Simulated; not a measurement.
## Simulated STM of W(100)-c(2x2)-Mn surface alloy

What would an STM show on W(100)-c(2x2)-Mn surface alloy at several biases?

Calculated with an electronic-structure code; plane-wave DFT, PBE, built-in PAW, in the first sound run; inputs show where later runs differ.

## Step 1: The structure

The cell holds 10 atoms: 9 W and 1 Mn. Its edges and angles: a = 4.469 Å, b = 4.469 Å, c = 23.620 Å, α = 90.0°, β = 90.0°, γ = 90.0°. Vacuum lies along c.

## Step 2: Relaxing the slab

The structure is relaxed first, because levels and dipoles at a surface follow the positions of the outer atoms.

Input file input.yaml:

```yaml
crystal:
  lattice:
    - [4.4689148571, 0.0, 0.0]
    - [0.0, 4.4689148571, 0.0]
    - [0.0, 0.0, 23.62]
  atoms:
    - { symbol: W, position: [0.0, 0.0, 0.3598645216] }
    - { symbol: W, position: [0.5, 0.5, 0.3598645216] }
    - { symbol: W, position: [0.0, 0.5, 0.4267569856] }
    - { symbol: W, position: [0.5, 0.0, 0.4267569856] }
    - { symbol: W, position: [0.0, 0.0, 0.4936494496] }
    - { symbol: W, position: [0.5, 0.5, 0.4936494496] }
    - { symbol: W, position: [0.0, 0.5, 0.5605419136] }
    - { symbol: W, position: [0.5, 0.0, 0.5605419136] }
    - { symbol: W, position: [0.0, 0.0, 0.6274343776] }
    - { symbol: Mn, position: [0.5, 0.5, 0.6401354784], spin: 3.5 }
magnetization:
  spin_polarized: true
kpoints:
  mp_grid: { grid: [6, 6, 1] }
hamiltonian:
  xc: pbe
scf:
  occupations: { method: fermi_dirac, width: 0.1 }
  convergence: { dr2_threshold: 1.0e-08 }
efield:
  axis: 3
  dipole_correction: true
  ramp_position: 0.97
  ramp_width: 0.06
relax:
  f_tol: 0.015
  max_steps: 90
  constraints: [{ sites: [0, 1, 2, 3] }]
output:
  write_potential: true
  write_density: true
  volumetric_format: npy
```

Launch:

```sh
> dft run input.yaml --threads 4 --pin off --max-ram 12288MiB --backend cpu --events-out ev --progress --plain --runs-dir out
```

Numbers of over 12 decimals in the logs are rounded to 6 here.

Log:

```text
Engine: dft, aarch64-unknown-linux-gnu
Pseudopotentials: kind: paw
Pseudopotential: W, paw, valence charge 14, recommended cutoff 420 eV (normal), W.paw
Pseudopotential: Mn, paw, valence charge 15, recommended cutoff 420 eV (normal), Mn.paw
Functional definition: PBE
  parameter kappa = 0.804
  parameter beta = 0.066725
  exchange = pbe_x(kappa = kappa, mu = beta*pi^2/3)
  correlation = pbe_c(beta = beta)
Crystal: 10 atoms, lattice volume = 471.720 Å³
Basis set: ecut = 420 eV, 9263 PW (Γ), exchange–correlation on 60×60×320 points (8 copies of the dense FFT grid, shifted against one another)
Bands: 87, of which v1, the nominal top of the filled ones, is band 71 counted from 1 (70 counted from 0)
Symmetry: 8 space group operations
k-points: 10 of 36
Non-local potential: W, projectors of the file, l = 0: 3, l = 1: 2, l = 2: 2, l = 3: 1
Non-local potential: Mn, projectors of the file, l = 0: 3, l = 1: 2, l = 2: 3, l = 3: 1
PAW form: soft (Blöchl's): semilocal exchange-correlation on the pseudo side does not see the compensation charge
PAW one-centre angular grid: W, 590 points (default); XC on 64 Gauss nodes
PAW one-centre angular grid: Mn, 590 points (default); XC on 64 Gauss nodes
Initial density: superposition of atomic densities (neutral atoms: chi_scale 0, normalization atom)
Starting moments: Σ|m| = 3.5 μB on 1 of 10 sites
Initial wavefunctions: pseudopotential atomic-orbital guess
Functional: x = pbe(κ = 0.804, μ = 0.219515), c = pbe(β = 0.066725)
SCF iter   1: F=—  HF=-97358.913612 eV  |F-HF|=—  |Δ(HF+E_count)|=         —  Δρ=2.53e-2 (↑2.38e-2 ↓2.53e-2)  dr2=7.11e1  dr2_m=4.98e-1  M=4.341 μB ∫|m|=4.468 μB  β_m=1.00  ethr=3.10e-3  p=0.000 e·Å  D=3.60e-8 V/Å  ΔV_dip=-0.00 eV  dr2_dipole=9.26e-4  V_vac-E_F(+/−)=6.70/6.70 eV  ⟨swp⟩=9.9  Hψ=8495  notcnv=0
Mixer restart at iter 1: flushing history
efield: sawtooth ramp at fractional position 0.9700 (set: `efield.ramp_position`, or a place that a band, a saddle search or an elastic batch's reference lends), width 0.0600; the density the first Hamiltonian is built on has a dipole p = 0.000 e·Å; the dipole correction subtracts the counter field D = 3.60e-8 V/Å, which shifts the + side's vacuum level by -0.00 eV against the − side's; the planar-averaged density in the ramp window peaks in size at 9.9e-7 e/Å³
preconditioner: auto → LDOS  [metal: Δε(μ)=0.034 eV  Ē_g=4.795 eV  σ=0.100 eV  W_gap=0.09  n_scr=96 (ndim 8)  ℏωp=13.4 eV  f_vac=0.561  D(μ)=8.44/eV (n_scr^D=48)]
spin=Collinear: LDOS preconditioning applied to the charge; magnetization (m = ρ↑ − ρ↓) channel mixes plain (no charge-response kernel on spin).
SCF iter   2: F=—  HF=-97354.136290 eV  |F-HF|=—  |Δ(HF+E_count)|=    4.78e0  Δρ=1.39e-2 (↑1.33e-2 ↓1.39e-2)  dr2=2.21e1  dr2_m=5.56e-3  M=4.432 μB ∫|m|=4.680 μB  β_m=0.45  ethr=3.10e-3  p=0.056 e·Å  D=2.16e-2 V/Å  ΔV_dip=-0.51 eV  dr2_dipole=2.53e-2  V_vac-E_F(+/−)=5.14/5.65 eV  ⟨swp⟩=3.6  Hψ=3327  notcnv=0
density mixer auto → msr1: a metal under ldos (density of states about μ 1.63 of a free-electron gas's, 96 screened modes)
SCF iter   3: F=—  HF=-97352.534755 eV  |F-HF|=—  |Δ(HF+E_count)|=    1.60e0  Δρ=8.30e-3 (↑8.30e-3 ↓6.56e-3)  dr2=1.81e0  dr2_m=1.31e-1  M=4.436 μB ∫|m|=4.863 μB  β_m=0.59  ethr=3.10e-3  p=0.083 e·Å  D=3.20e-2 V/Å  ΔV_dip=-0.75 eV  dr2_dipole=7.58e-1  V_vac-E_F(+/−)=3.47/4.22 eV  ⟨swp⟩=5.2  Hψ=4463  notcnv=0
SCF iter   4: F=—  HF=-97352.635213 eV  |F-HF|=—  |Δ(HF+E_count)|=   1.00e-1  Δρ=2.30e-3 (↑2.26e-3 ↓2.30e-3)  dr2=2.80e-1  dr2_m=4.29e-3  M=4.445 μB ∫|m|=4.859 μB  β_m=0.75  ethr=1.28e-3  p=0.056 e·Å  D=2.15e-2 V/Å  ΔV_dip=-0.51 eV  dr2_dipole=4.67e-2  V_vac-E_F(+/−)=3.86/4.37 eV  ⟨swp⟩=3.1  Hψ=2442  notcnv=0
SCF iter   5: F=—  HF=-97352.671793 eV  |F-HF|=—  |Δ(HF+E_count)|=         —  Δρ=1.09e-3 (↑1.07e-3 ↓1.09e-3)  dr2=6.71e-2  dr2_m=4.79e-4  M=4.472 μB ∫|m|=4.893 μB  β_m=0.75  ethr=1.99e-4  p=0.049 e·Å  D=1.88e-2 V/Å  ΔV_dip=-0.44 eV  dr2_dipole=2.25e-2  V_vac-E_F(+/−)=3.79/4.23 eV  ⟨swp⟩=2.0  Hψ=2071  notcnv=0
SCF iter   6: F=—  HF=-97352.671108 eV  |F-HF|=—  |Δ(HF+E_count)|=   6.85e-4  Δρ=5.00e-4 (↑5.00e-4 ↓3.78e-4)  dr2=2.29e-2  dr2_m=1.04e-4  M=4.463 μB ∫|m|=4.893 μB  β_m=0.78  ethr=4.76e-5  p=0.043 e·Å  D=1.66e-2 V/Å  ΔV_dip=-0.39 eV  dr2_dipole=1.11e-2  V_vac-E_F(+/−)=3.80/4.19 eV  ⟨swp⟩=2.0  Hψ=2275  notcnv=0
SCF iter   7: F=—  HF=-97352.671598 eV  |F-HF|=—  |Δ(HF+E_count)|=   4.90e-4  Δρ=3.99e-4 (↑3.99e-4 ↓2.41e-4)  dr2=1.64e-2  dr2_m=9.85e-5  M=4.458 μB ∫|m|=4.893 μB  β_m=0.65  ethr=1.63e-5  p=0.041 e·Å  D=1.57e-2 V/Å  ΔV_dip=-0.37 eV  dr2_dipole=6.36e-3  V_vac-E_F(+/−)=3.81/4.18 eV  ⟨swp⟩=2.0  Hψ=2241  notcnv=0
SCF iter   8: F=—  HF=-97352.671213 eV  |F-HF|=—  |Δ(HF+E_count)|=   3.85e-4  Δρ=1.89e-4 (↑1.89e-4 ↓1.55e-4)  dr2=6.66e-3  dr2_m=2.32e-5  M=4.454 μB ∫|m|=4.891 μB  β_m=0.61  ethr=1.17e-5  p=0.039 e·Å  D=1.49e-2 V/Å  ΔV_dip=-0.35 eV  dr2_dipole=2.13e-3  V_vac-E_F(+/−)=3.83/4.19 eV  ⟨swp⟩=1.2  Hψ=1752  notcnv=0
SCF iter   9: F=—  HF=-97352.670892 eV  |F-HF|=—  |Δ(HF+E_count)|=   3.21e-4  Δρ=8.80e-5 (↑6.89e-5 ↓8.80e-5)  dr2=2.82e-4  dr2_m=1.82e-5  M=4.447 μB ∫|m|=4.889 μB  β_m=0.63  ethr=4.72e-6  p=0.035 e·Å  D=1.36e-2 V/Å  ΔV_dip=-0.32 eV  dr2_dipole=4.72e-5  V_vac-E_F(+/−)=3.89/4.21 eV  ⟨swp⟩=2.0  Hψ=2033  notcnv=0
SCF iter  10: F=—  HF=-97352.670897 eV  |F-HF|=—  |Δ(HF+E_count)|=   5.14e-6  Δρ=3.48e-5 (↑3.48e-5 ↓2.71e-5)  dr2=2.19e-5  dr2_m=3.00e-6  M=4.444 μB ∫|m|=4.888 μB  β_m=0.70  ethr=2.00e-7  p=0.035 e·Å  D=1.35e-2 V/Å  ΔV_dip=-0.32 eV  dr2_dipole=1.64e-6  V_vac-E_F(+/−)=3.89/4.21 eV  ⟨swp⟩=2.0  Hψ=2325  notcnv=0
SCF iter  11: F=—  HF=-97352.670902 eV  |F-HF|=—  |Δ(HF+E_count)|=   5.02e-6  Δρ=1.92e-5 (↑1.92e-5 ↓1.53e-5)  dr2=2.86e-6  dr2_m=9.91e-7  M=4.441 μB ∫|m|=4.887 μB  β_m=0.83  ethr=1.56e-8  p=0.035 e·Å  D=1.33e-2 V/Å  ΔV_dip=-0.31 eV  dr2_dipole=2.38e-8  V_vac-E_F(+/−)=3.89/4.21 eV  ⟨swp⟩=2.2  Hψ=2517  notcnv=0
SCF iter  12: F=—  HF=-97352.670904 eV  |F-HF|=—  |Δ(HF+E_count)|=   2.41e-6  Δρ=1.04e-5 (↑7.85e-6 ↓1.04e-5)  dr2=5.40e-7  dr2_m=3.06e-7  M=4.438 μB ∫|m|=4.886 μB  β_m=0.84  ethr=2.03e-9  p=0.035 e·Å  D=1.33e-2 V/Å  ΔV_dip=-0.31 eV  dr2_dipole=9.31e-9  V_vac-E_F(+/−)=3.89/4.21 eV  ⟨swp⟩=3.2  Hψ=3413  notcnv=0
SCF iter  13: F=—  HF=-97352.670905 eV  |F-HF|=—  |Δ(HF+E_count)|=   8.65e-7  Δρ=5.40e-6 (↑5.40e-6 ↓4.70e-6)  dr2=3.87e-7  dr2_m=7.43e-8  M=4.435 μB ∫|m|=4.885 μB  β_m=0.80  ethr=3.83e-10  p=0.034 e·Å  D=1.32e-2 V/Å  ΔV_dip=-0.31 eV  dr2_dipole=2.93e-8  V_vac-E_F(+/−)=3.89/4.21 eV  ⟨swp⟩=3.0  Hψ=3553  notcnv=0
[...]
relax step   3: F+E_penalty+E_count = -97353.11726091 eV  Δ(F+E_penalty+E_count) = -1.994e-1 eV  max|allowed force component| = 2.458e-1 eV/Å  Δτ_max = 0.1954 Å  (13 SCF iters, accepted)
[...]
relax step   4: F+E_penalty+E_count = -97353.11973148 eV  Δ(F+E_penalty+E_count) = -2.471e-3 eV  max|allowed force component| = 2.379e-2 eV/Å  Δτ_max = 0.0107 Å  (9 SCF iters, accepted)
SCF iter   1: F=—  HF=-97353.119963 eV  |F-HF|=—  |Δ(HF+E_count)|=         —  Δρ=3.24e-5 (↑3.24e-5 ↓3.03e-5)  dr2=6.21e-5  dr2_m=3.46e-7  M=4.227 μB ∫|m|=4.823 μB  β_m=1.00  ethr=6.89e-7  p=0.043 e·Å  D=1.65e-2 V/Å  ΔV_dip=-0.39 eV  dr2_dipole=7.86e-6  V_vac-E_F(+/−)=3.82/4.21 eV  ⟨swp⟩=2.0  Hψ=2535  notcnv=0
efield: sawtooth ramp at fractional position 0.9700 (set: `efield.ramp_position`, or a place that a band, a saddle search or an elastic batch's reference lends), width 0.0600; the density the first Hamiltonian is built on has a dipole p = 0.043 e·Å; the dipole correction subtracts the counter field D = 1.65e-2 V/Å, which shifts the + side's vacuum level by -0.39 eV against the − side's; the planar-averaged density in the ramp window peaks in size at 8.3e-7 e/Å³
preconditioner: auto → LDOS  [metal: Δε(μ)=0.008 eV  Ē_g=4.380 eV  σ=0.100 eV  W_gap=0.02  n_scr=50 (ndim 8)  ℏωp=13.4 eV  f_vac=0.575  D(μ)=8.91/eV (n_scr^D=48)]
spin=Collinear: LDOS preconditioning applied to the charge; magnetization (m = ρ↑ − ρ↓) channel mixes plain (no charge-response kernel on spin).
SCF iter   2: F=—  HF=-97353.119757 eV  |F-HF|=—  |Δ(HF+E_count)|=   2.06e-4  Δρ=1.68e-5 (↑1.68e-5 ↓1.67e-5)  dr2=1.77e-5  dr2_m=1.14e-8  M=4.227 μB ∫|m|=4.824 μB  β_m=0.40  ethr=4.40e-8  p=0.043 e·Å  D=1.65e-2 V/Å  ΔV_dip=-0.39 eV  dr2_dipole=3.37e-6  V_vac-E_F(+/−)=3.82/4.21 eV  ⟨swp⟩=1.9  Hψ=2158  notcnv=0
density mixer auto → msr1: a metal under ldos (density of states about μ 1.71 of a free-electron gas's, 96 screened modes)
SCF iter   3: F=—  HF=-97353.119756 eV  |F-HF|=—  |Δ(HF+E_count)|=   1.06e-6  Δρ=7.61e-6 (↑6.89e-6 ↓7.61e-6)  dr2=1.35e-6  dr2_m=7.62e-8  M=4.227 μB ∫|m|=4.824 μB  β_m=0.54  ethr=1.25e-8  p=0.043 e·Å  D=1.65e-2 V/Å  ΔV_dip=-0.39 eV  dr2_dipole=2.99e-7  V_vac-E_F(+/−)=3.82/4.21 eV  ⟨swp⟩=2.0  Hψ=2157  notcnv=0
SCF iter   4: F=—  HF=-97353.119756 eV  |F-HF|=—  |Δ(HF+E_count)|=   3.27e-7  Δρ=2.87e-6 (↑2.87e-6 ↓2.59e-6)  dr2=3.35e-8  dr2_m=2.60e-8  M=4.227 μB ∫|m|=4.824 μB  β_m=0.64  ethr=9.54e-10  p=0.043 e·Å  D=1.65e-2 V/Å  ΔV_dip=-0.39 eV  dr2_dipole=1.18e-8  V_vac-E_F(+/−)=3.82/4.21 eV  ⟨swp⟩=2.0  Hψ=2431  notcnv=0
SCF iter   5: F=—  HF=-97353.119756 eV  |F-HF|=—  |Δ(HF+E_count)|=   9.70e-8  Δρ=1.08e-6 (↑8.73e-7 ↓1.08e-6)  dr2=6.47e-9  dr2_m=2.89e-9  M=4.227 μB ∫|m|=4.824 μB  β_m=0.76  ethr=2.38e-11  p=0.043 e·Å  D=1.65e-2 V/Å  ΔV_dip=-0.39 eV  dr2_dipole=6.45e-11  V_vac-E_F(+/−)=3.82/4.21 eV  ⟨swp⟩=2.3  Hψ=2828  notcnv=0
SCF iter   6: F=-97353.119756 eV  HF=-97353.119756 eV  |F-HF|=2.08e-9  |Δ(HF+E_count)|=   3.20e-8  Δρ=4.43e-7 (↑4.43e-7 ↓3.46e-7)  dr2=2.99e-9  dr2_m=1.69e-10  M=4.227 μB ∫|m|=4.824 μB  ethr=4.59e-12  p=0.043 e·Å  D=1.65e-2 V/Å  ΔV_dip=-0.39 eV  dr2_dipole=2.36e-13  V_vac-E_F(+/−)=3.82/4.21 eV  ⟨swp⟩=7.5  Hψ=11583  notcnv=0
SCF 5 converged in 6 iterations: F = -97353.119756 eV  dr2 = 2.99e-9
relax step   5: F+E_penalty+E_count = -97353.11975622 eV  Δ(F+E_penalty+E_count) = -2.474e-5 eV  max|allowed force component| = 4.930e-3 eV/Å  Δτ_max = 0.0009 Å  (6 SCF iters, accepted)
NSCF: frozen V_eff on 10 k-points
the band table was solved once a step of the walk had ended and its energy, with any forces and stress, was formed, with the checks that follow a solve (7862 applications of the Hamiltonian). They found nothing against the state; the energy, forces and stress were not computed again (output.eigenvalues in the input reference)
WARN: The output density's exchange-correlation potential varies sharply where the density is thin. Do not read a vacuum level from v_tot or v_xc, or from such a field of the output density. On a cell that repeats whose density bears no net charge and no dipole along the vacuum's axis use v_es (v_loc + v_h of the components); under efield.dipole_correction with no amplitude use v_es + v_field, which holds any externa [...]
SCF converged after 6 iterations
Magnetization: 4.2273 μB (72.6136 up, 68.3864 down)
Absolute magnetization: 4.8278 μB (∫|ρ↑−ρ↓|, with the PAW one-centre terms)
Spin contamination: 0.6616 ħ² per cell (⟨S²⟩ above its minimum at these occupations)
Per-site moments (μB) at R_I (Å): [(-0.0061042, 1.128864), (0.089957, 1.128864), (-0.018467, 1.124910), (-0.018467, 1.124910), (-0.0013278, 1.124910), (0.079769, 1.134799), (-0.066412, 1.084774), (-0.066412, 1.084774), (0.138525, 1.084774), (3.708183, 1.123404)]
Free energy (F): -97353.119756 eV
Harris-Foulkes:  -97353.119756 eV  (|F-HF|=2.08e-9)
Internal energy: -97352.821475 eV  (E = F + TS)
E sigma→0 (E₀):  -97352.970616 eV
Entropy (-TS):   -0.298281 eV (-29.828 meV/atom)
Fermi energy:    4.685789 eV
Dipole field:    D = 0.016481 V/Å  (p = 0.042964 e·Å, saw-weighted, corrected)
Work function:   Φ+ = 3.8180 eV   Φ− = 4.2073 eV
Levels:          The Fermi level and band energies are counted from a zero that moves with the ramp; work functions are not
--- Per-component energies (eV) ---
  E_band       = -3343.870985
  E_kinetic    = 4329.352133
  E_local      = -165539.172291  (includes V_loc(G=0)·N_el)
  E_nonlocal   = 261.551736
  E_hartree    = 80653.927622
  E_xc         = -2500.839218
  E_vxc        = -2274.334842  (∫ρ·V_xc dr)
  E_paw        = -78366.827250  (= ΣΔE_a)
  E_vpaw       = -1429.405487  (= ΣTr[D̂ρ^β])
  E_aug_tail   = -0.000540  (compensation charges beyond the density's cutoff)
  E_efield     = 0.000354  (sawtooth field / dipole correction)
  E_vefield    = 0.294388  (∫n·V_field dr)
  E_ewald      = 63809.185979
  E_smearing   = -0.298281  (= −TS)
  E_closure    = -0.000000  (closes the sum)
  Σ components = -97353.119756   (vs F -97353.119756, Δ=0.00e0)
--- Forces (eV/Å), atoms counted from 1 ---
  atom   1  W      0.00000000     0.00000000     1.31883248
  atom   2  W      0.00000000     0.00000000     1.41640638
  atom   3  W     -0.00000000     0.00000000    -1.36536583
  atom   4  W     -0.00000000     0.00000000    -1.36536583
  atom   5  W     -0.00000000     0.00000000    -0.00493018
  atom   6  W      0.00000000     0.00000000    -0.00243428
  atom   7  W     -0.00000000     0.00000000     0.00240763
  atom   8  W      0.00000000     0.00000000     0.00240763
  atom   9  W      0.00000000     0.00000000    -0.00186188
  atom  10  Mn    -0.00000000     0.00000000    -0.00007622
  max |Σ_I F_I| component: 1.99e-5 eV/Å
--- Band table (eV; the first three rows and the last of 20) ---
  k-point 0 ↑: bands = [... 67 lower, 3.8946, 4.3606, 4.3718, 4.4114, 4.4114, 4.9948, 5.4056, 5.6441, ... 12 higher]
  k-point 1 ↑: bands = [... 67 lower, 3.8923, 3.9125, 4.2634, 4.3178, 4.6696, 5.0221, 5.2489, 5.4328, ... 12 higher]
  k-point 2 ↑: bands = [... 67 lower, 3.3397, 3.4793, 3.9159, 4.3039, 4.3081, 4.7189, 4.8111, 4.9886, ... 12 higher]
  k-point 9 ↓: bands = [... 67 lower, 4.4633, 4.7249, 5.1121, 5.1121, 5.2929, 5.6536, 5.7593, 5.8817, ... 12 higher]
--- Relaxed structure (5 steps of the walk, 5 accepted, 0 SCFs on fresh bases) ---
  F+E_penalty+E_count = -97353.11975622 eV   max|allowed force component| = 4.930e-3 eV/Å
  atoms:
    - { symbol: W, position: [0.0, 0.0, 0.3598645216] }
    - { symbol: W, position: [0.5, 0.5, 0.3598645216] }
    - { symbol: W, position: [0.0, 0.5, 0.4267569856] }
    - { symbol: W, position: [0.5, 0.0, 0.4267569856] }
    - { symbol: W, position: [0, 0.0, 0.492944] }
    - { symbol: W, position: [0.5, 0.5, 0.494868] }
    - { symbol: W, position: [0, 0.5, 0.562810] }
    - { symbol: W, position: [0.5, 0.0, 0.562810] }
    - { symbol: W, position: [0, 0.0, 0.621517] }
    - { symbol: Mn, position: [0.5, 0.5, 0.628727] }
```

Wall time 2.4 min (4 threads of Arm Neoverse V1, shared host); peak memory 1.4 GiB; 9.3 min of CPU time.

Relaxation path:

```tsv
step	energy less that of the first step (eV)	largest force component (eV/Å)
1	0.0000	2.5442
2	-0.2469	2.1916
3	-0.4464	0.2458
4	-0.4488	0.0238
5	-0.4489	0.0049
```

Forces are held to the 8 operations that the run works with; a distortion that breaks them can't arise in this run.

The atoms that moved most (Å):

```tsv
atom	dx	dy	dz	length
Mn10	0.000	0.000	-0.269	0.269
W9	0.000	0.000	-0.140	0.140
W7	0.000	0.000	0.054	0.054
W8	0.000	0.000	0.054	0.054
W6	0.000	0.000	0.029	0.029
W5	0.000	0.000	-0.017	0.017
```

Numbers from this step:

| Item | Value |
| --- | --- |
| energy at zero smearing | -97352.9706 eV |
| total moment | 4.227 μB |
| work function, upper face | 3.818 eV |
| work function, lower face | 4.207 eV |
| dipole along the normal | 0.04296 e·Å |
| step between the vacuum levels | -0.3893 eV |

Site moment by atom:

```tsv
atom	site moment (μB)
W1	-0.01
W2	0.09
W3	-0.02
W4	-0.02
W5	0.00
W6	0.08
W7	-0.07
W8	-0.07
W9	0.14
Mn10	3.71
```

The relaxation took 5 steps and lowered the energy by 0.45 eV; the largest force on the free atoms ends at 0.0049 eV/Å.

The work function of the upper face is 3.82 eV.

(Continued in part 2 of 5.)

[Logs are printed without paths, hosts, clocks, repeated set-up lines and the standing remarks that a program may print on its own settings, such as how far it seeks lower states.]

[Hosts, paths, dates, database ids (printed as entryN), source tags and the programs' standing remarks are cut or masked in the printed files.]
